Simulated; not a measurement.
# How fast states decay through HfTiS6, part 2 of 2

A new crystal, HfTiS6: structure, gap and complex bands. It is built by putting Ti for Zr in the HfZrS6 structure of space group Pm, with the volume rescaled by atomic radii. The parent structure comes from the Materials Project.

PBE DFT, plane waves, PAW files (the session's first sound run).

So far, gap on the k-mesh (eV): step 3 (band edges) 0.566.

The structure was built from a prototype and need not be the compound's stable phase.

## (6) Band edges at another level

This step: PBEsol DFT, plane waves, PAW files.

The edges again with PBEsol, at the same atoms.

The input, input.yaml:

```yaml
crystal:
  lattice:
    - [5.1079524053, 0.0, 0.0148883868]
    - [0.0, 3.5265233427, 0.0]
    - [-1.0567583956, 0.0, 9.660793871]
  atoms:
    - { symbol: Ti, position: [0.2787343322, 0.0, 0.6424024608] }
    - { symbol: Hf, position: [0.7219081578, 0.5, 0.3611288015] }
    - { symbol: S, position: [0.5096796106, 0.5, 0.7953637426] }
    - { symbol: S, position: [0.4838676032, 0.0, 0.1964448924] }
    - { symbol: S, position: [0.108754684, 0.5, 0.7948686712] }
    - { symbol: S, position: [0.894667939, 0.0, 0.1970559827] }
    - { symbol: S, position: [0.2416446979, 0.5, 0.458840294] }
    - { symbol: S, position: [0.7607439854, 0.0, 0.5538941647] }
kpoints:
  mp_grid: { grid: [6, 6, 4] }
  band_path: { path: [VBM, CBM], npoints: 30 }
scf:
  occupations: { method: fixed }
hamiltonian:
  xc: pbesol
output:
  eigenvalues: true
```

On the command line:

```console
> dft run input.yaml --threads 2 --pin off --max-ram 4096MiB --backend cpu --events-out ev --progress --plain --runs-dir out
```

The job ended after 87 s (2 threads of Arm Neoverse V2, shared host; peak memory 0.6 GiB).

Numbers from this step:

```yaml
free_energy: -23390.3437 eV
fermi_energy: 7.038 eV
gap_on_the_k_mesh: 0.4916 eV
gap_on_path: 0.4916 eV, by band count; negative where bands overlap
direct_gap_on_path: 0.5104 eV
```

The electronic bands at the labelled points (eV, zero at the Fermi level (highest filled level under fixed occupations); v1 is the highest filled band, c1 the lowest empty one):

| point | v4 | v3 | v2 | v1 | c1 | c2 | c3 | c4 |
| --- | --- | --- | --- | --- | --- | --- | --- | --- |
| VBM | -0.68 | -0.28 | -0.17 | 0.00 | 0.56 | 1.20 | 2.22 | 2.29 |
| halfway | -0.64 | -0.28 | -0.18 | -0.01 | 0.52 | 1.24 | 2.22 | 2.28 |
| CBM | -0.60 | -0.28 | -0.19 | -0.02 | 0.49 | 1.28 | 2.23 | 2.28 |

The searched edges give 0.492 eV, as on the mesh.

Between step 3 and this run (PBEsol) the value for the gap on the k-mesh moves from 0.566 eV to 0.492 eV.

## (7) Complex bands at another level

This step: PBEsol DFT, plane waves, PAW files; complex bands by layer matching along the plane's normal.

The complex bands at that level, over its own gap, at (0, 0) and (0.5, 0).

Changes to input.yaml since step 6:

```diff
@@ -2,5 +2,5 @@
   lattice:
-    - [5.1079524053, 0.0, 0.0148883868]
-    - [0.0, 3.5265233427, 0.0]
-    - [-1.0567583956, 0.0, 9.660793871]
+    - [5.107974103, 0.0, 0.0]
+    - [0.0, 3.526523343, 0.0]
+    - [-1.02859526, 0.0, 9.663833003]
   atoms:
@@ -16,3 +16,2 @@
   mp_grid: { grid: [6, 6, 4] }
-  band_path: { path: [VBM, CBM], npoints: 30 }
 scf:
@@ -23 +22,6 @@
   eigenvalues: true
+  transmission:
+    leads: [[0, 0]]
+    kpoints: [[0.0, 0.0], [0.5, 0.0]]
+    e_range: [-1.0, 1.49]
+    de: 0.06
```

The job ended after 40 s (2 threads; peak memory 0.58 GiB; 71 s of CPU time).

This step gave:

| Item | Value |
| --- | --- |
| level to which the leads are filled | 0.2458 eV from the Fermi level |
| decay constant at the filling level, zone centre | 0.3640 Å⁻¹ |
| decay constant at the filling level, slowest listed point | 0.3429 Å⁻¹ |

K parallel (0, 0); values up to 1.5 1/Å, a degenerate pair printed once or twice; energies at which all values exceed this have no row. Im kz of the slowest decaying states against energy, zero at the highest filled level on the SCF mesh:

```csv
energy (eV),decay 1 (Å⁻¹),decay 2 (Å⁻¹),decay 3 (Å⁻¹),decay 4 (Å⁻¹)
-1.000,0.0796,0.255,0.539,0.839
-0.880,0.0714,0.290,0.531,0.754
-0.820,0.0995,0.298,0.526,0.697
-0.700,0.302,0.464,0.522,0.878
-0.580,0.108,0.301,0.464,0.587
-0.520,0.196,0.303,0.455,0.602
-0.400,0.266,0.312,0.415,0.575
-0.340,0.282,0.316,0.379,0.520
-0.220,0.254,0.294,0.320,0.532
-0.100,0.267,0.317,0.322,0.661
-0.040,0.185,0.312,0.380,0.696
0.020,0.178,0.324,0.417,0.724
0.080,0.274,0.344,0.444,0.741
0.200,0.355,0.364,0.483,0.714
0.260,0.364,0.393,0.498,0.700
0.380,0.342,0.489,0.521,0.665
0.500,0.463,0.540,0.617,0.872
0.560,0.0508,0.493,0.548,0.648
0.680,0.186,0.550,0.561,0.653
0.800,0.212,0.572,0.579,0.617
0.860,0.215,0.575,0.576,0.605
0.980,0.208,0.570,0.584,0.585
1.040,0.195,0.568,0.577,0.588
1.160,0.123,0.561,0.562,0.594
1.280,0.0487,0.547,0.554,0.598
1.340,0.196,0.539,0.548,0.600
1.460,0.324,0.524,0.530,0.603
```

K parallel (0.5, 0); values up to 1.5 1/Å, a degenerate pair printed once or twice; energies at which all values exceed this have no row. Im kz of the slowest decaying states against energy, zero at the highest filled level on the SCF mesh:

```csv
energy (eV),decay 1 (Å⁻¹),decay 2 (Å⁻¹),decay 3 (Å⁻¹),decay 4 (Å⁻¹)
-1.000,0.0961,0.486,0.886,0.891
-0.880,0.0471,0.479,0.873,0.884
-0.820,0.043,0.472,0.866,0.880
-0.700,0.115,0.453,0.852,0.872
-0.580,0.137,0.421,0.836,0.863
-0.520,0.169,0.397,0.828,0.858
-0.400,0.211,0.314,0.809,0.849
-0.340,0.201,0.228,0.799,0.844
-0.220,0.256,0.315,0.776,0.836
-0.100,0.280,0.405,0.749,0.827
-0.040,0.290,0.431,0.734,0.823
0.020,0.300,0.452,0.718,0.819
0.080,0.311,0.469,0.701,0.815
0.200,0.331,0.495,0.663,0.805
0.260,0.343,0.506,0.640,0.800
0.380,0.361,0.394,0.523,0.578
0.500,0.324,0.482,0.537,0.549
0.560,0.312,0.456,0.542,0.565
0.680,0.272,0.323,0.479,0.551
0.800,0.259,0.492,0.546,0.558
0.860,0.293,0.482,0.532,0.561
0.980,0.353,0.369,0.488,0.564
1.040,0.159,0.450,0.455,0.566
1.160,0.141,0.374,0.554,0.560
1.280,0.172,0.358,0.410,0.510
1.340,0.193,0.394,0.464,0.566
1.460,0.172,0.380,0.481,0.563
```

At the listed wavevectors the last open channel is at -0.64 eV and the next at +0.50 eV on the grid, wider than the gap, since narrow bands can fall between grid energies. At +0.26 eV, the grid energy nearest the filling level (the middle of the gap on the SCF mesh), the slowest state at the listed wavevectors decays with κ = 0.343 Å⁻¹, its amplitude falling by e over 2.9 Å; the first such run, plane (001), gave 0.340 Å⁻¹.

## (8) Results

* band gap: 0.566 eV
* least decay constant at mid-gap, normal to (001): 0.340 Å⁻¹
* least decay constant on a mesh, normal to (001): 0.295 Å⁻¹
* least decay constant, PBEsol: 0.343 Å⁻¹

With PBE, the slowest decay at the wavevectors tried is κ = 0.340 Å⁻¹, normal to (001). Through such a film the transmission near mid-gap falls as exp(−2κd), a factor of ten every 3.4 Å. A free electron under a barrier of half the gap would need a mass of 1.6 mₑ to decay at this rate. The slowest decay isn't at the zone centre. The mesh normal to (001) finds a slower decay than the listed points did, 0.295 Å⁻¹. With PBEsol the gap goes from 0.566 to 0.492 eV and the decay constant, over the first 2 listed wavevectors, from 0.340 to 0.343 Å⁻¹. The compound is made up by substitution; its stability against other phases and against distortions of the cell's symmetry was not tested. A semilocal functional narrows gaps, so real decay constants are likely larger.

[Logs are printed without paths, hosts, clocks, repeated set-up lines and the standing remarks that a program may print on its own settings, such as how far it seeks lower states.]

[Hosts, paths, dates, database ids (printed as entryN), source tags and the programs' standing remarks are cut or masked in the printed files.]

[New means built here by substitution; the compound itself may be known and measured.]
